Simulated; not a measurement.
# Scatterers in a linear Si chain, part 2 of 3

Aim: how strongly do single defects scatter electrons in this chain?

DFT PBE, plane waves, PAW; relaxation of a chain's period (the session's first sound run).

So far. Step 2 (Relaxation of atoms and period): The cell's length comes to 2.224 Å with no moment. Step 3 (Bands of the perfect wire): At the computed energy nearest the Fermi level there are 3 channels a spin, and the thermal average gives 3.00 G₀.

**4. Relaxation of the scattering region, 15 atoms**

This step: DFT PBE, plane waves, PAW; relaxation of a junction in a chain, ends held.

System of this step: linear Si chain, one Si replaced by Ba. The cell holds 15 atoms: 14 Si and 1 Ba. Cell: a = 7.500 Å, b = 7.500 Å, c = 35.237 Å, α = 90.0°, β = 90.0°, γ = 90.0°. Regions: held atoms, 7 atoms (7 Si); free atoms, 8 atoms (7 Si and 1 Ba). Vacuum lies along a and b. The structure's axis is c.

8 atoms at the defect are free to relax, while 7 stay where the perfect chain has them, so that the ends still repeat as a lead.

Contents of input.yaml:

```yaml
crystal:
  lattice:
    - [7.5, 0.0, 0.0]
    - [0.0, 7.5, 0.0]
    - [0.0, 0.0, 35.2373665501]
  atoms:
    - { symbol: Si, position: [0.5, 0.5, 0.0] }
    - { symbol: Si, position: [0.5, 0.5, 0.063124972] }
    - { symbol: Si, position: [0.5, 0.5, 0.126249944] }
    - { symbol: Si, position: [0.5, 0.5, 0.189374915] }
    - { symbol: Si, position: [0.5, 0.5, 0.252499887] }
    - { symbol: Si, position: [0.5, 0.5, 0.315624859] }
    - { symbol: Si, position: [0.5, 0.5, 0.378749831] }
    - { symbol: Ba, position: [0.5, 0.5, 0.468437514] }
    - { symbol: Si, position: [0.5, 0.5, 0.558125197] }
    - { symbol: Si, position: [0.5, 0.5, 0.621250169] }
    - { symbol: Si, position: [0.5, 0.5, 0.684375141] }
    - { symbol: Si, position: [0.5, 0.5, 0.747500113] }
    - { symbol: Si, position: [0.5, 0.5, 0.810625085] }
    - { symbol: Si, position: [0.5, 0.5, 0.873750056] }
    - { symbol: Si, position: [0.5, 0.5, 0.936875028] }
kpoints:
  mp_grid: { grid: [1, 1, 2] }
scf:
  occupations: { method: fermi_dirac, width: 0.05 }
hamiltonian:
  xc: pbe
relax:
  constraints: [{ sites: [0, 1, 2, 3, 12, 13, 14] }]
  f_tol: 0.03
  max_steps: 40
```

Launch:

```bash
$ dft run input.yaml --threads 4 --pin off --max-ram 8192MiB --backend cpu --events-out ev --progress --plain --runs-dir out
```

Numbers of over 12 decimals in the logs are rounded to 6 here.

The program printed:

```text
Warning: crystal.symmetry: narrowed to the stabiliser of the relax constraints — unitary ops 16 → 8; lowered at sites 3, 11 (the operations that carried what is held of a site onto what its image site leaves free; the constrained walk keeps no symmetry that its constraints do not admit)
[...]
Crystal: 15 atoms, lattice volume = 1982.102 Å³
Basis set: ecut = 420 eV, 38789 PW (Γ), exchange–correlation on 108×108×480 points (8 copies of the dense FFT grid, shifted against one another)
Bands: 48, of which v1, the nominal top of the filled ones, is band 33 counted from 1 (32 counted from 0)
Symmetry: 8 space group operations
k-points: 2
[...]
SCF iter   1: F=—  HF=-14822.719774 eV  |F-HF|=—  |Δ(HF+E_count)|=         —  Δρ=3.90e-3  dr2=2.94e0  ethr=1.77e-3  ⟨swp⟩=16.5  Hψ=702  notcnv=0  defer=1
[...]
SCF iter   8: F=-14822.629127 eV  HF=-14822.629131 eV  |F-HF|=4.71e-6  |Δ(HF+E_count)|=   6.61e-7  Δρ=8.46e-6  dr2=6.94e-6  ethr=3.41e-8  ⟨swp⟩=5.0  Hψ=344  notcnv=0
SCF 1 converged in 8 iterations: F = -14822.629127 eV  dr2 = 6.94e-6
[...]
relax step   1: F+E_penalty+E_count = -14822.62912666 eV  Δ(F+E_penalty+E_count) = +0.000e0 eV  max|allowed force component| = 8.189e-1 eV/Å  Δτ_max = 0.0000 Å  (8 SCF iters, dr2 threshold 2.25e-5 eV, accepted)
[...]
SCF iter   6: F=-14822.681789 eV  HF=-14822.681797 eV  |F-HF|=8.34e-6  |Δ(HF+E_count)|=   1.57e-5  Δρ=1.48e-5  dr2=1.63e-5  ethr=6.35e-8  ⟨swp⟩=3.0  Hψ=382  notcnv=0
SCF 2 converged in 6 iterations: F = -14822.681789 eV  dr2 = 1.63e-5
[...]
relax step   2: F+E_penalty+E_count = -14822.68178871 eV  Δ(F+E_penalty+E_count) = -5.266e-2 eV  max|allowed force component| = 4.008e-1 eV/Å  Δτ_max = 0.0351 Å  (6 SCF iters, dr2 threshold 4.19e-5 eV, accepted)
SCF iter   1: F=—  HF=-14822.710599 eV  |F-HF|=—  |Δ(HF+E_count)|=         —  Δρ=1.11e-3  dr2=1.06e-1  ethr=2.12e-3  ⟨swp⟩=4.0  Hψ=179  notcnv=0  defer=1
[...]
SCF iter   8: F=-14822.699135 eV  HF=-14822.699137 eV  |F-HF|=1.65e-6  |Δ(HF+E_count)|=   1.26e-7  Δρ=3.74e-6  dr2=1.88e-6  ethr=1.52e-8  ⟨swp⟩=4.5  Hψ=296  notcnv=0
SCF 3 converged in 8 iterations: F = -14822.699135 eV  dr2 = 1.88e-6
relax step   3: F+E_penalty+E_count = -14822.69913521 eV  Δ(F+E_penalty+E_count) = -1.735e-2 eV  max|allowed force component| = 6.785e-2 eV/Å  Δτ_max = 0.0437 Å  (8 SCF iters, dr2 threshold 1.00e-5 eV, accepted)
SCF iter   1: F=—  HF=-14822.700339 eV  |F-HF|=—  |Δ(HF+E_count)|=         —  Δρ=2.45e-4  dr2=6.43e-3  ethr=1.14e-4  ⟨swp⟩=3.0  Hψ=158  notcnv=0  defer=1
[...]
SCF iter   9: F=-14822.699858 eV  HF=-14822.699858 eV  |F-HF|=2.38e-9  |Δ(HF+E_count)|=   5.05e-9  Δρ=2.47e-7  dr2=4.05e-9  ethr=1.52e-10  ⟨swp⟩=4.5  Hψ=296  notcnv=0
SCF 4 converged in 9 iterations: F = -14822.699858 eV  dr2 = 4.05e-9
relax step   4: F+E_penalty+E_count = -14822.69985786 eV  Δ(F+E_penalty+E_count) = -7.227e-4 eV  max|allowed force component| = 1.979e-2 eV/Å  Δτ_max = 0.0128 Å  (9 SCF iters, accepted)
SCF converged after 9 iterations
Free energy (F): -14822.699858 eV
[...]
Internal energy: -14822.553584 eV  (E = F + TS)
E sigma→0 (E₀):  -14822.626721 eV
Entropy (-TS):   -0.146274 eV (-9.752 meV/atom)
Fermi energy:    -2.720846 eV
[...]
--- Forces (eV/Å), atoms counted from 1 ---
  atom   1  Si    -0.00000000     0.00000000     0.11921534
  atom   2  Si    -0.00000000     0.00000000     0.00347649
  atom   3  Si     0.00000000     0.00000000     0.00932999
  atom   4  Si     0.00000000     0.00000000     0.42084082
  atom   5  Si    -0.00000000     0.00000000     0.00910434
  atom   6  Si     0.00000000     0.00000000    -0.00787491
  atom   7  Si     0.00000000     0.00000000     0.01279479
  atom   8  Ba     0.00000000     0.00000000     0.00625811
  atom   9  Si    -0.00000000     0.00000000    -0.01979298
  atom  10  Si    -0.00000000     0.00000000    -0.00273714
  atom  11  Si     0.00000000     0.00000000    -0.01262515
  atom  12  Si    -0.00000000     0.00000000    -0.00489377
  atom  13  Si     0.00000000     0.00000000    -0.50670618
  atom  14  Si     0.00000000     0.00000000     0.02859739
  atom  15  Si     0.00000000     0.00000000    -0.05497489
  max |Σ_I F_I| component: 1.22e-5 eV/Å
--- Relaxed structure (4 steps of the walk, 4 accepted, 0 SCFs on fresh bases) ---
  F+E_penalty+E_count = -14822.69985786 eV   max|allowed force component| = 1.979e-2 eV/Å
  atoms:
    - { symbol: Si, position: [0.5, 0.5, 6.666664720267334e-11] }
    - { symbol: Si, position: [0.5, 0.5, 0.063125] }
    - { symbol: Si, position: [0.5, 0.5, 0.126250] }
    - { symbol: Si, position: [0.5, 0.5, 0.189375] }
    - { symbol: Si, position: [0.5, 0.5, 0.251718] }
    - { symbol: Si, position: [0.5, 0.5, 0.315468] }
    - { symbol: Si, position: [0.5, 0.5, 0.376733] }
    - { symbol: Ba, position: [0.5, 0.5, 0.467269] }
    - { symbol: Si, position: [0.5, 0.5, 0.557654] }
    - { symbol: Si, position: [0.5, 0.5, 0.618907] }
    - { symbol: Si, position: [0.5, 0.5, 0.682857] }
    - { symbol: Si, position: [0.5, 0.5, 0.745353] }
    - { symbol: Si, position: [0.5, 0.5, 0.810625] }
    - { symbol: Si, position: [0.5, 0.5, 0.873750] }
    - { symbol: Si, position: [0.5, 0.5, 0.936875] }
```

The job ended after 13 s (4 threads of Intel Xeon Platinum 8375C at 2.90GHz (Ice Lake), shared host; peak memory 1.9 GiB).

Step by step:

```tsv
step	energy less that of the first step (eV)	largest force component (eV/Å)
1	0.0000	0.8189
2	-0.0527	0.4008
3	-0.0700	0.0678
4	-0.0707	0.0198
```

The atoms that moved most (Å):

```tsv
atom	dx	dy	dz	length
Si10	0.000	0.000	-0.083	0.083
Si12	0.000	0.000	-0.076	0.076
Si7	0.000	0.000	-0.071	0.071
Si11	0.000	0.000	-0.054	0.054
Ba8	0.000	0.000	-0.041	0.041
Si5	0.000	0.000	-0.028	0.028
Si9	0.000	0.000	-0.017	0.017
Si6	0.000	0.000	-0.006	0.006
```

The relaxed structure:

```cif
data_structure
_symmetry_space_group_name_H-M 'P 1'
_symmetry_Int_Tables_number 1
_cell_length_a 7.5000
_cell_length_b 7.5000
_cell_length_c 35.2374
_cell_angle_alpha 90.000
_cell_angle_beta 90.000
_cell_angle_gamma 90.000
_cell_volume 1982.10
loop_
_atom_site_label
_atom_site_type_symbol
_atom_site_fract_x
_atom_site_fract_y
_atom_site_fract_z
_atom_site_occupancy
Si1 Si 0.50000 0.50000 0.00000 1
Si2 Si 0.50000 0.50000 0.06312 1
Si3 Si 0.50000 0.50000 0.12625 1
Si4 Si 0.50000 0.50000 0.18937 1
Si5 Si 0.50000 0.50000 0.25172 1
Si6 Si 0.50000 0.50000 0.31547 1
Si7 Si 0.50000 0.50000 0.37673 1
Ba8 Ba 0.50000 0.50000 0.46727 1
Si9 Si 0.50000 0.50000 0.55765 1
Si10 Si 0.50000 0.50000 0.61891 1
Si11 Si 0.50000 0.50000 0.68286 1
Si12 Si 0.50000 0.50000 0.74535 1
Si13 Si 0.50000 0.50000 0.81063 1
Si14 Si 0.50000 0.50000 0.87375 1
Si15 Si 0.50000 0.50000 0.93688 1
```

This step gave:

| Property | Result |
| --- | --- |
| energy at zero smearing | -14822.6267 eV |

The largest force component on a free atom ends at 0.020 eV/Å, under the limit of 0.03. Ba ends nearest to Si at 3.18 Å and Si at 3.19 Å.

**5. The open system**

This step: DFT PBE, plane waves, PAW; transmission of a junction in a chain.

The cell is now read as a scatterer between two semi-infinite leads, named by two sites one period apart. The scattering states in its self-consistent potential are matched to the leads' states at each energy. One point across is taken, as for a wire in vacuum.

Contents of input.yaml:

```yaml
crystal:
  lattice:
    - [7.5, 0.0, 0.0]
    - [0.0, 7.5, 0.0]
    - [0.0, 0.0, 35.2373665501]
  atoms:
    - { symbol: Si, position: [0.5, 0.5, 1.0e-10] }
    - { symbol: Si, position: [0.5, 0.5, 0.0631249721] }
    - { symbol: Si, position: [0.5, 0.5, 0.1262499436] }
    - { symbol: Si, position: [0.5, 0.5, 0.1893749151] }
    - { symbol: Si, position: [0.5, 0.5, 0.251718103] }
    - { symbol: Si, position: [0.5, 0.5, 0.3154680742] }
    - { symbol: Si, position: [0.5, 0.5, 0.3767331798] }
    - { symbol: Ba, position: [0.5, 0.5, 0.4672692541] }
    - { symbol: Si, position: [0.5, 0.5, 0.5576544956] }
    - { symbol: Si, position: [0.5, 0.5, 0.6189072527] }
    - { symbol: Si, position: [0.5, 0.5, 0.6828567962] }
    - { symbol: Si, position: [0.5, 0.5, 0.7453531925] }
    - { symbol: Si, position: [0.5, 0.5, 0.8106250846] }
    - { symbol: Si, position: [0.5, 0.5, 0.8737500561] }
    - { symbol: Si, position: [0.5, 0.5, 0.9368750281] }
kpoints:
  mp_grid: { grid: [1, 1, 4] }
scf:
  occupations: { method: fermi_dirac, width: 0.05 }
hamiltonian:
  xc: pbe
output:
  transmission:
    e_range: [-2, 2]
    de: 0.035
    kmesh: [1, 1]
    reduced_basis: true
    leads: [[14, 0]]
  dos: { projected: true, e_range: [-4, 3] }
  write_potential: true
  write_density: true
  volumetric_format: npy
  elf: true
```

The program printed:

```text
[...]
Crystal: 15 atoms, lattice volume = 1982.102 Å³
Basis set: ecut = 420 eV, 38789 PW (Γ)
Bands: 48, of which v1, the nominal top of the filled ones, is band 33 counted from 1 (32 counted from 0)
Symmetry: 8 space group operations
[...]
k-points: 3 of 4 (time reversal used)
[...]
SCF iter   1: F=—  HF=-14822.783027 eV  |F-HF|=—  |Δ(HF+E_count)|=         —  Δρ=3.93e-3  dr2=2.64e0  ethr=1.77e-3  ⟨swp⟩=15.0  Hψ=950  notcnv=0  defer=1
[...]
SCF iter  12: F=-14822.682596 eV  HF=-14822.682596 eV  |F-HF|=4.84e-8  |Δ(HF+E_count)|=   6.46e-9  Δρ=7.94e-7  dr2=6.03e-8  ethr=1.52e-10  ⟨swp⟩=12.7  Hψ=402  notcnv=0
SCF 1 converged in 12 iterations: F = -14822.682596 eV  dr2 = 6.03e-8
[...]
transmission: 44 of 264 steps passed
transmission: 88 of 264 steps passed
[...]
transmission: 264 of 264 steps passed
WARN: The output density's exchange-correlation potential varies sharply where the density is thin. Do not read a vacuum level from v_tot or v_xc, or from such a field of the output density. On a cell that repeats whose density bears no net charge and no dipole along the vacuum's axis use v_es (v_loc + v_h of the components); under efield.dipole_correction with no amplitude use v_es + v_field, which holds any externa [...]
SCF converged after 12 iterations
Free energy (F): -14822.682596 eV
[...]
Internal energy: -14822.514232 eV  (E = F + TS)
E sigma→0 (E₀):  -14822.598414 eV
Entropy (-TS):   -0.168364 eV (-11.224 meV/atom)
Fermi energy:    -2.712553 eV
[...]
--- Band table (eV) ---
  k-point 0: bands = [... 29 lower, -3.3007, -3.0641, -3.0641, -2.7714, -2.6046, -2.6046, -2.3923, -2.2910, ... 11 higher]
  k-point 1: bands = [... 29 lower, -3.3306, -3.0212, -3.0212, -2.6847, -2.6655, -2.6655, -2.4028, -2.2110, ... 11 higher]
  k-point 2: bands = [... 29 lower, -3.3580, -2.9744, -2.9744, -2.7244, -2.7244, -2.5832, -2.4271, -2.1147, ... 11 higher]
--- Transmission ---
  basis      : 497 plane waves across, 44 finite elements along
  points     : 1, standing for a mesh of 1 x 1
[...]
crystal 0  : Si1, at the sites [14, 0], period 2.2244 Å, over 15.57 Å; its Hamiltonian steps by up to 28.8 meV: too much for a lead, lay more layers or, if its atoms are ordered, name the step of that order
[...]
filled         : 37.3 meV over the level at which it is neutral
    channels       : 3.000000e0 a spin
[...]
junction   : crystal 0 to crystal 0, 0.41 to 33.43 Å
    transmission   : 5.060687e-1 a spin
    error estimate : 2.323661e-4 a spin from the reduction of the transverse basis, at the most 7.965146e-4 at 1.955000 eV
    conductance    : 6.9935e13 S/m² at 300 K (6.9948e13 on every other energy)
    error estimate : 0.0 % from the energy spacing and 0.0 % from band edges of the leads and from resonances (wavevectors taken as independent; lower de), 0.0 % from the reduction of the transverse basis, 1.1 % from the steps of its leads' Hamiltonians or their offsets (lay more layers), 0.6 % from the distance to neutral
    resistance     : 1.1879e-2 Ω µm² beyond half of each lead's own
```

Run time: 33 s. Hardware: 4 threads; peak memory 1.8 GiB; 2 min of CPU time.

Numbers from this step:

- energy at zero smearing: -14822.5984 eV
- transmission at the energy nearest the Fermi level, one spin: 0.5061
- step of the lead's Hamiltonian: 28.8 meV
- conductance of the junction: 0.5077 G₀

The transmission, one spin by energy, zero at the Fermi level:

```tsv
energy (eV)	transmission, one spin
-2.000	0
-1.895	0
-1.790	0
-1.685	0
-1.615	0
-1.510	0
-1.405	0
-1.300	0.0146
-1.195	0.0829
-1.090	0.0646
-0.985	0.0897
-0.915	0.114
-0.810	0.152
-0.705	0.192
-0.600	0.241
-0.495	0.306
-0.390	0.382
-0.285	0.449
-0.215	0.480
-0.110	0.500
-0.005	0.506
0.100	0.523
0.205	0.610
0.275	1.11
0.310	0.731
0.415	0.526
0.485	0.612
0.590	0.767
0.695	0.963
0.800	1.19
0.905	1.41
1.010	1.59
1.115	1.71
1.185	1.76
1.290	1.81
1.395	1.85
1.500	1.88
1.605	1.91
1.710	1.95
1.815	2.00
1.885	2.04
```

Open channels of the lead, one spin against energy, zero at the Fermi level:

```tsv
energy (eV)	open channels of the lead, one spin
-1.405	0
-1.300	2
-1.195	2
-1.090	3
-0.985	3
-0.915	3
-0.810	3
-0.705	3
-0.600	3
-0.495	3
-0.390	3
-0.285	3
-0.215	3
-0.110	3
-0.005	3
0.100	3
0.205	3
0.310	3
0.415	3
0.485	3
0.590	3
0.695	3
0.800	3
0.905	3
1.010	3
1.115	3
1.185	3
1.290	3
1.395	3
1.500	3
1.605	3
1.710	3
1.815	3
1.885	3
```

Projected DOS an atom over height of the atomic layer and energy from the Fermi level. Layers: Si Si Si Si Si Si Si Ba Si Si Si Si Si Si Si (hydrogen named only where alone); broadened by a Gaussian of 0.15 eV, since few k-points sample the long cell.

Values in states/eV, 22 rows by 15 columns, each cell a mean:
```
0.65 0.29 0.68 0.52 0.34 0.82 0.42 0.00 0.41 0.75 0.34 0.52 0.69 0.31 0.60
0.76 0.78 0.48 0.95 0.56 0.96 0.73 0.01 0.75 0.99 0.51 1.04 0.48 0.81 0.73
0.66 0.82 0.36 0.95 0.47 0.89 0.69 0.02 0.74 0.96 0.43 1.06 0.36 0.84 0.64
0.54 0.66 0.54 0.56 0.60 0.44 0.80 0.63 0.78 0.43 0.60 0.52 0.68 0.51 0.69
0.58 0.62 0.71 0.50 0.75 0.35 0.97 3.29 0.92 0.33 0.73 0.45 0.83 0.47 0.70
0.92 0.64 1.42 0.54 1.46 0.31 1.42 2.09 1.32 0.30 1.35 0.55 1.38 0.65 0.84
0.74 1.00 0.94 0.80 1.30 0.31 1.46 0.35 1.49 0.32 1.26 0.93 0.89 0.97 0.75
0.78 1.10 0.42 1.14 0.78 0.39 1.53 0.03 1.70 0.45 0.83 1.37 0.53 1.04 0.77
1.60 0.95 1.31 1.48 0.42 1.00 1.67 0.03 1.70 1.03 0.46 1.59 1.68 1.00 1.40
1.46 1.75 1.88 0.98 0.71 1.78 1.65 0.04 1.53 1.78 0.98 1.07 1.90 2.00 1.61
1.91 1.66 1.41 1.34 1.98 2.22 1.26 0.01 1.38 2.57 2.49 1.62 1.52 1.81 2.00
1.20 1.24 1.50 1.81 2.04 1.54 0.68 0.00 0.57 1.22 1.48 1.17 1.02 1.04 1.15
0.18 0.22 0.29 0.34 0.34 0.23 0.09 0.00 0.04 0.09 0.12 0.11 0.11 0.12 0.15
0.00 0.00 0.01 0.01 0.01 0.00 0.00 0.00 0.00 0.00 0.00 0.00 0.00 0.00 0.00
0.00 0.00 0.00 0.00 0.01 0.01 0.04 0.00 0.04 0.01 0.01 0.01 0.00 0.00 0.00
0.03 0.04 0.05 0.08 0.15 0.18 0.62 0.04 0.66 0.19 0.17 0.09 0.07 0.04 0.03
0.06 0.07 0.10 0.15 0.29 0.34 1.16 0.08 1.24 0.36 0.31 0.16 0.12 0.08 0.06
0.06 0.07 0.10 0.14 0.25 0.28 0.89 0.17 0.82 0.26 0.24 0.14 0.11 0.07 0.06
0.07 0.08 0.12 0.16 0.29 0.32 1.00 0.23 0.87 0.28 0.26 0.15 0.12 0.08 0.07
0.01 0.02 0.02 0.03 0.05 0.06 0.18 0.04 0.16 0.05 0.05 0.03 0.02 0.02 0.01
0.12 0.10 0.08 0.05 0.03 0.02 0.05 0.01 0.07 0.03 0.04 0.06 0.08 0.11 0.12
0.74 0.64 0.47 0.31 0.19 0.14 0.34 0.06 0.41 0.17 0.23 0.40 0.52 0.66 0.75
```
Columns: height of the atomic layer (Å) from 3.5e-9 to 33.0 (not evenly spaced); rows upwards: energy from the Fermi level (eV) from -3.98 to 1.47.

Electrostatic potential energy in the ca plane at fractional y = 0.500, with atoms of Si and Ba within 0.2 Å of it. With pseudopotentials it is smooth inside the atoms' cores, unlike the true potential.

Ten even steps from '0' (-55 eV) to '9' (2 eV), each cell a mean:
```
99999999999999999999999999999999999999999999
99999999999999999999999999999999999999999999
99999999999999999999999999999999999999999999
99999999999999999999999999999999999999999999
99999999999999999999999999889999999999999999
99999999999999999999999988888899999999999999
89999889999889999989999887667889999899999889
67887667888667898667899875335789987668887667
14774114785103785113788852112578873114773115
01662001673000573000588741001478861002761002
02673002674001673001688742101478862003762003
36886336887435887435899863223689986346885346
88998888998888998888999886556789998888998888
99999999999999999999999988778899999999999999
99999999999999999999999998888999999999999999
99999999999999999999999999999999999999999999
99999999999999999999999999999999999999999999
99999999999999999999999999999999999999999999
99999999999999999999999999999999999999999999
99999999999999999999999999999999999999999999
```
Columns run along c (16.0 Å, from fractional 0.19 to 0.65 of the cell; values clipped at the 3rd and 97th percentile), rows up along a (7.5 Å). Atoms in or near the plane, at fractional coordinates: Si at (0.25, 0.50), Si at (0.32, 0.50), Si at (0.38, 0.50), Ba at (0.47, 0.50), Si at (0.56, 0.50), Si at (0.62, 0.50).

ELF in the ca plane at fractional y = 0.500, with atoms of Si and Ba within 0.2 Å of it. It is the smooth field of the valence electrons, not physical close to the nuclei.

Ten even steps from '0' (0.00) to '9' (0.90), each cell a mean:
```
00000000000000000000000000000000000000000000
00000000000000000000000000000000000000000000
00000000000001111111111000000001121111111000
22112221111122222334432000000002344332222211
44334443222344444556653000000002566554444443
76556665445666656678873101332002688766566665
87778887667788877889973136886312799987788877
88888888888778988789983269999622799877898878
57897547998547997468983388558832898646897557
45896456997455896367983486006842897635985546
46897446997446896357983387217842898536996447
68888768888668987679983279889832899767898668
88788888777888887899983148998512799987888887
77667776556777766789873113554112789876677776
55445554333555555567763000110002677665555554
32222332112233333345542000000002455443333322
11111110000111111222321000000001233221111110
00000000000000000000000000000000000000000000
00000000000000000000000000000000000000000000
00000000000000000000000000000000000000000000
```
Columns run along c (16.0 Å, from fractional 0.19 to 0.65 of the cell), rows up along a (7.5 Å). Atoms in or near the plane, at fractional coordinates: Si at (0.25, 0.50), Si at (0.32, 0.50), Si at (0.38, 0.50), Ba at (0.47, 0.50), Si at (0.56, 0.50), Si at (0.62, 0.50).

Valence density in the ca plane at fractional y = 0.500, with atoms of Si and Ba within 0.2 Å of it. It is the smooth field of the valence electrons, not physical close to the nuclei.

Values in e/Å³, 11 rows by 16 columns, each cell a mean:
```
0.0 0.0 0.0 0.0 0.0 0.0 0.0 0.0 0.0 0.0 0.0 0.0 0.0 0.0 0.0 0.0
0.0 0.0 0.0 0.0 0.0 0.0 0.0 0.0 0.0 0.0 0.0 0.0 0.0 0.0 0.0 0.0
0.0 0.0 0.0 0.0 0.0 0.0 0.0 0.0 0.0 0.0 0.0 0.0 0.0 0.0 0.0 0.0
0.1 0.1 0.1 0.1 0.1 0.1 0.2 0.1 0.1 0.3 0.2 0.1 0.1 0.1 0.1 0.1
0.3 0.4 0.3 0.4 0.3 0.4 0.3 0.3 0.2 1.1 0.9 0.2 0.3 0.3 0.4 0.3
0.3 0.4 0.2 0.5 0.2 0.6 0.2 0.3 0.4 0.9 1.0 0.2 0.3 0.3 0.5 0.2
0.3 0.3 0.3 0.3 0.3 0.3 0.3 0.2 0.2 0.9 0.7 0.1 0.3 0.3 0.3 0.3
0.1 0.1 0.1 0.1 0.1 0.1 0.1 0.1 0.0 0.1 0.1 0.0 0.1 0.1 0.1 0.1
0.0 0.0 0.0 0.0 0.0 0.0 0.0 0.0 0.0 0.0 0.0 0.0 0.0 0.0 0.0 0.0
0.0 0.0 0.0 0.0 0.0 0.0 0.0 0.0 0.0 0.0 0.0 0.0 0.0 0.0 0.0 0.0
0.0 0.0 0.0 0.0 0.0 0.0 0.0 0.0 0.0 0.0 0.0 0.0 0.0 0.0 0.0 0.0
```
Columns run along c (16.0 Å, from fractional 0.19 to 0.65 of the cell), rows up along a (7.5 Å). Atoms in or near the plane, at fractional coordinates: Si at (0.25, 0.50), Si at (0.32, 0.50), Si at (0.38, 0.50), Ba at (0.47, 0.50), Si at (0.56, 0.50), Si at (0.62, 0.50).

By hand: the program gives 6.9935 × 10^13 S/m² over the cell's cross-section of 56.25 Å² = 5.625 × 10^-19 m², so one cell conducts 3.934 × 10^-5 S. Divided by G0 = 2e²/h = 7.748 × 10^-5 S this is 0.508 G0, a resistance of 25.4 kΩ.

The conductance is 0.508 G₀, with 3 channels a spin open in the lead. The lead's Hamiltonian steps by 28.8 meV, which the program calls too much for a lead.

[end of part 2 of 3]

[Logs are printed without paths, hosts, clocks, repeated set-up lines and the standing remarks that a program may print on its own settings, such as how far it seeks lower states.]

[Hosts, paths, dates, database ids (printed as entryN), source tags and the programs' standing remarks are cut or masked in the printed files.]
